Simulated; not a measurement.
# From PBE to G0W0: GaP (F-43m), part 2 of 3

Aim: the quasiparticle gap of GaP (F-43m), starting from PBE.

PBE, then G0W0 on it, plane waves, PAW. Known limits of the many-body steps: finite bands, screening cutoff and k mesh; no spin-orbit coupling in G0W0; d shells not analysed.

So far. Step 2 (Bands along the symmetry lines): Over mesh and path the gap is 1.603 eV, from k = Γ to k = (-0.450, -0.450, 0.000). The least direct gap found is 1.830 eV, at k = Γ. On the 8×8×8 mesh alone the same run gives 1.642 eV, so that mesh misses an edge of PBE: 1.642 − 1.603 = +0.039 eV.

### 3. G0W0 on the 8×8×8 mesh

G0W0 replaces the xc potential by a self-energy built once from the orbitals of the start. Levels are corrected in the window of bands that the input names, at points of the mesh.

This step: G0W0 on PBE, plane waves, PAW.

input.yaml reads:

```yaml
crystal:
  lattice:
    - [0.0, 2.72525, 2.72525]
    - [2.72525, 0.0, 2.72525]
    - [2.72525, 2.72525, 0.0]
  atoms:
    - { symbol: Ga, position: [0.0, 0.0, 0.0] }
    - { symbol: P, position: [0.25, 0.25, 0.25] }
kpoints:
  mp_grid: { grid: [8, 8, 8] }
hamiltonian:
  xc: pbe
  pseudopotentials: { kind: paw, source: dft }
scf:
  occupations: { method: fixed }
gw:
  n_empty_bands: 1089
  ecut_chi: 520
  qp_bands: [v2, c2]
  qp_kpoints: band_edges
  screening: { model: contour_deformation }
```

The run is started by

```console
$ dft run input.yaml --threads 3 --pin off --max-ram 92160MiB --backend cuda --events-out ev --progress --plain --runs-dir out --devices 1 --max-vram 13GiB
```

Numbers of over 12 decimals in the logs are rounded to 6 here.

The log of the run:

```text
GPUs: using 1 of 1 available (devices: 1).
[...]
GPU FFT provider: cuFFT
GPU libraries: cuBLAS 13.8.2, cuFFT 12.4.0, cuSOLVER 12.3.4
Crystal: 2 atoms, lattice volume = 40.481 Å³
Basis set: ecut = 1020 eV, 2975 PW (Γ)
Bands: 17, of which v1, the nominal top of the filled ones, is band 13 counted from 1 (12 counted from 0)
Symmetry: 24 space group operations
[...]
k-points: 29 of 512 (time reversal used)
[...]
GPU buffer pool allocated for 91125 grid points (all kernels)
[...]
SCF iter   1: F=—  HF=-9170.672709 eV  |F-HF|=—  |Δ(HF+E_count)|=         —  Δρ=3.84e-2  dr2=6.33e-1  ethr=3.10e-3  ⟨swp⟩=5.3  Hψ=2358  notcnv=0  defer=43
[...]
SCF iter   7: F=-9170.533660 eV  HF=-9170.533660 eV  |F-HF|=8.72e-9  |Δ(HF+E_count)|=   1.02e-6  Δρ=1.09e-5  dr2=2.52e-8  ethr=3.85e-10  ⟨swp⟩=8.8  Hψ=3240  notcnv=0
SCF 1 converged in 7 iterations: F = -9170.533660 eV  dr2 = 2.52e-8
[...]
NSCF: frozen V_eff on 29 k-points, pencils in batches of 32, up to order 68
the band table was solved once the SCF had ended and its energy, with any forces and stress, was formed, with the checks that follow a solve (3355 applications of the Hamiltonian). They found nothing against the state; the energy, forces and stress were not computed again (output.eigenvalues in the input reference)
[...]
NSCF: frozen V_eff on 29 k-points
G₀W₀ screening: q 1/29
[... further progress lines ...]
SCF converged after 7 iterations
Free energy (F): -9170.533660 eV
[...]
Internal energy: -9170.533660 eV  (E = F + TS)
E sigma→0 (E₀):  -9170.533660 eV
Fermi energy:    7.867803 eV
[...]
--- Band table (eV; the first three rows and the last of 29) ---
  k-point 0: bands = [... 9 lower, -4.6251, 7.8678, 7.8678, 7.8678, 9.6995, 11.7555, 11.7555, 11.7555]
  k-point 1: bands = [... 9 lower, -4.4223, 6.2410, 7.6383, 7.6383, 10.3229, 12.1046, 12.1046, 12.3370]
  k-point 2: bands = [... 9 lower, -3.8482, 3.9941, 7.2057, 7.2057, 10.0283, 12.6100, 12.6100, 14.2175]
  k-point 28: bands = [... 9 lower, -1.5657, 1.3219, 4.2939, 4.4488, 12.5700, 12.7346, 13.9735, 14.0136]
--- G₀W₀: contour deformation, 8 samples at zero and on the imaginary axis and 2 off it, 512 q-points, 1089 empty bands' worth ---
  eigenvalues of the whole cell's RPA ε∞ on this k-mesh (on a slab, of 1 + 4πα/V) = 10.5370, 10.5370, 10.5370; static W/v taken at q = 0 is 0.094903
  bands read: the sum over 1102 bands ends inside a degenerate multiplet in 4 slots, whose members it reads at an even weight; the widest, k=0: bands 1101 to 1103 (counted from 1) at 2/3 each
  gw.qp_kpoints: band_edges: 14 of 29 stored k-points solved, in 1 pass; an edge of the gap read off the rows below is read off those points alone
    valence top: of the k-points left out ik 10 came nearest to being solved in a further pass, in band 13 (counted from 1, as in the quasiparticle table): it holds the edge there only if its correction is more favourable than any solved in that band by at least 0.703 eV; those differ by 0.071 eV
    conduction bottom: of the k-points left out ik 19 came nearest to being solved in a further pass, in band 14 (counted from 1, as in the quasiparticle table): it holds the edge there only if its correction is more favourable than any solved in that band by at least 0.534 eV; those differ by 0.242 eV
    ik  band        ε_KS         Σx   Σc(E_QP)       V_xc       Z   E_QP_lin       E_QP  E_QP is
     0    12      7.8678   -17.0666     0.9388   -15.4009  0.7660     7.1357     7.1410  root
     0    13      7.8678   -17.0666     0.9388   -15.4009  0.7660     7.1357     7.1410  root
     0    14      9.6995   -10.9331    -4.2639   -15.2633  0.7797     9.7658     9.7657  root
     0    15     11.7555    -7.4896    -4.4675   -12.0217  0.7737    11.8201    11.8200  root
     1    12      7.6383   -16.8564     1.0016   -15.1237  0.7652     6.9015     6.9072  root
     1    13      7.6383   -16.8564     1.0016   -15.1237  0.7652     6.9015     6.9072  root
     1    14     10.3229   -10.0422    -4.2829   -14.3884  0.7765    10.3863    10.3862  root
     1    15     12.1046    -7.5989    -4.5866   -12.2534  0.7685    12.1726    12.1725  root
     2    12      7.2057   -16.6406     1.1677   -14.7261  0.7628     6.4523     6.4589  root
     2    13      7.2057   -16.6406     1.1677   -14.7261  0.7628     6.4523     6.4589  root
     2    14     10.0283    -9.3094    -4.1784   -13.5340  0.7814    10.0745    10.0745  root
     2    15     12.6100    -7.4655    -4.7642   -12.3001  0.7615    12.6805    12.6803  root
     3    12      6.8706   -16.5575     1.3116   -14.4842  0.7604     6.1016     6.1090  root
     3    13      6.8706   -16.5575     1.3116   -14.4842  0.7604     6.1016     6.1090  root
     3    14      9.6731    -9.3960    -4.0613   -13.4845  0.7837     9.7002     9.7002  root
     3    15     12.6552    -7.1380    -4.7332   -11.9290  0.7631    12.7132    12.7131  root
     4    12      6.7501   -16.5375     1.3645   -14.4058  0.7595     5.9751     5.9828  root
     4    13      6.7501   -16.5375     1.3645   -14.4058  0.7595     5.9751     5.9828  root
     4    14      9.5441    -9.4654    -4.0218   -13.5083  0.7843     9.5652     9.5652  root
     4    15     12.5842    -7.0251    -4.6900   -11.7667  0.7653    12.6358    12.6358  root
     5    12      7.2208   -16.5065     1.1299   -14.6379  0.7633     6.4757     6.4821  root
     5    13      7.2208   -16.5065     1.1299   -14.6379  0.7633     6.4757     6.4821  root
     5    14     10.8458    -9.5397    -4.3762   -14.0106  0.7707    10.9406    10.9405  root
     5    15     11.3713    -8.4472    -4.3157   -12.7231  0.7780    11.3315    11.3315  root
     8    12      5.7591   -16.1267     1.6109   -13.7601  0.7512     4.9939     5.0034  root
     8    13      6.4382   -16.3573     1.4784   -14.1050  0.7570     5.6558     5.6644  root
     8    14     10.4542    -9.3302    -4.1879   -13.5393  0.7775    10.4755    10.4755  root
     8    15     12.3483    -6.9824    -4.6332   -11.6259  0.7677    12.3586    12.3586  root
    11    12      6.5214   -15.9655     1.3260   -13.8942  0.7592     5.7686     5.7763  root
    11    13      7.5983   -16.9204     1.0326   -15.1507  0.7647     6.8552     6.8611  root
    11    14     10.8926    -9.8375    -4.4918   -14.4329  0.7700    10.9963    10.9961  root
    11    15     12.1765    -7.8789    -4.4414   -12.2855  0.7712    12.1417    12.1417  root
    12    12      6.1861   -16.1645     1.5694   -13.8211  0.7544     5.4031     5.4122  root
    12    13      6.1861   -16.1645     1.5694   -13.8211  0.7544     5.4031     5.4122  root
    12    14     10.0517    -7.6345    -3.9936   -11.6053  0.7864    10.0289    10.0289  root
    12    15     11.5923    -7.9076    -4.5462   -12.4520  0.7715    11.5904    11.5904  root
    17    12      5.4463   -16.0229     1.8938   -13.3359  0.7457     4.6412     4.6531  root
    17    13      5.4463   -16.0229     1.8938   -13.3359  0.7457     4.6412     4.6531  root
    17    14      9.5115    -7.5065    -3.8282   -11.2580  0.7905     9.4349     9.4348  root
    17    15     10.3931    -7.3470    -4.1247   -11.4188  0.7850    10.3402    10.3401  root
[...]
20    12      5.1853   -15.9728     2.0064   -13.1689  0.7419     4.3752     4.3879  root
    20    13      5.1853   -15.9728     2.0064   -13.1689  0.7419     4.3752     4.3879  root
    20    14      9.5234    -6.9408    -3.7924   -10.5950  0.7940     9.3854     9.3851  root
    20    15      9.6934    -7.9637    -3.9595   -11.8977  0.7861     9.6680     9.6680  root
    23    12      4.6760   -15.9528     2.1539   -13.0315  0.7332     3.8947     3.9088  root
    23    13      5.9345   -16.0053     1.6447   -13.5806  0.7526     5.1445     5.1545  root
    23    14     11.3267    -9.0470    -4.5222   -13.6297  0.7681    11.3873    11.3872  root
    23    15     12.1662    -6.6422    -4.5042   -11.1021  0.7729    12.1219    12.1218  root
    28    12      4.2939   -15.8316     2.4481   -12.5975  0.7236     3.4919     3.5080  root
    28    13      4.4488   -15.1063     2.2252   -12.1052  0.7310     3.6568     3.6729  root
    28    14     12.5700    -7.2911    -4.5740   -11.7846  0.7622    12.4896    12.4894  root
    28    15     12.7346    -8.8418    -5.3096   -14.3067  0.7380    12.8904    12.8899  root
```

Wall time 12 min (1 × NVIDIA H100 80GB HBM3 (shared by 6 runs) with 3 threads of AMD EPYC 7R13 (Zen 3), shared host); peak memory 9.3 GiB.

Numbers from this step:

| Item | Value |
| --- | --- |
| bands summed | 1102 |
| RPA ε∞ on this mesh (eigenvalues) | 10.54, 10.54, 10.54 |
| plane waves in the screening matrix | 1067 |
| q-points in the mesh | 512 |
| G0W0 gap over the corrected points | 2.244 eV |
| k of the valence top | 0, 0, 0 |
| k of the conduction bottom | 0, -0.5, -0.5 |
| starting gap on the mesh | 1.644 eV |
| Z at the valence top | 0.7660 |
| Z at the conduction bottom | 0.7940 |
| least direct G0W0 gap over the corrected points | 2.625 eV |

Over 14 of 29 irreducible mesh points the G0W0 gap is 2.244 eV, from k = Γ to k = (0.000, -0.500, -0.500). The PBE gap of this run on the mesh is 1.644 eV. Other states bound it: the two that bound the G0W0 gap lie 1.656 eV apart in PBE, so state for state the correction is 2.244 − 1.656 = +0.588 eV, while gap against gap it is 2.244 − 1.644 = +0.600 eV. The start of this run differs from the step before in files (soft_1 PAW and hard PAW) and plane-wave cutoff (420 eV and 1020 eV).

Labels follow the order of the start: v1 is the top filled band, c1 the lowest empty one; levels that stay degenerate share a row, the window can cut a multiplet, doubted levels are not marked in this list, bands outside the window were not corrected, and the list may be a part of the corrected levels. Levels before and after the correction, in eV, zero at the valence-band top of each column:

```csv
,conduction bottom,valence top
Kohn-Sham,1.64,0.00
G0W0,2.24,0.00
```

```csv
,level,occupation,energy (eV)
Kohn-Sham,Γ v2-v1,2,0.000
Kohn-Sham,Γ c1,0,1.832
Kohn-Sham,Γ c2,0,3.888
Kohn-Sham,(0 -0.5 -0.5) v2-v1,2,-2.682
Kohn-Sham,(0 -0.5 -0.5) c1,0,1.656
Kohn-Sham,(0 -0.5 -0.5) c2,0,1.826
G0W0,Γ v2-v1,2,0.000
G0W0,Γ c1,0,2.625
G0W0,Γ c2,0,4.679
G0W0,(0 -0.5 -0.5) v2-v1,2,-2.753
G0W0,(0 -0.5 -0.5) c1,0,2.244
G0W0,(0 -0.5 -0.5) c2,0,2.527
```

The parts of the quasiparticle energy for the two states that bound the G0W0 gap, in eV on the run's own scale (QP = start + Σx + Σc − Vxc, with Σc at the quasiparticle energy):

```csv
edge,k,band,start,Σx,Σc,Vxc,Z,QP
valence top,Γ,12,7.868,−17.067,0.939,−15.401,0.766,7.141
conduction bottom,"(0.000, -0.500, -0.500)",14,9.523,−6.941,−3.792,−10.595,0.794,9.385
```

(Part 2 of 3 ends here.)

[Paths, hosts, dates, memory and timing lines, banners, echoed tables and standing remarks are left out of the program output.]

[Logs are printed without paths, hosts, clocks, repeated set-up lines and the standing remarks that a program may print on its own settings, such as how far it seeks lower states.]

[Runs of the session that timed out or met a known fault of the program may be left out.]

[Cells called generated may have been cut or substituted from an entry of the Crystallography Open Database or the Materials Project.]

[Hosts, paths, dates, database ids (printed as entryN), source tags and the programs' standing remarks are cut or masked in the printed files.]

[Where an RPA ε∞ is given, it is that of the G0W0 mesh and is not shown converged in it. Names of k-points follow the symmetry that the program found, which can be lower than the space group named. Band edges on a path are those of the sampled points; other points can move an edge, and change direct to indirect where valleys lie close.]

[Hybrid gaps are those of their k-mesh and are not shown converged in it.]
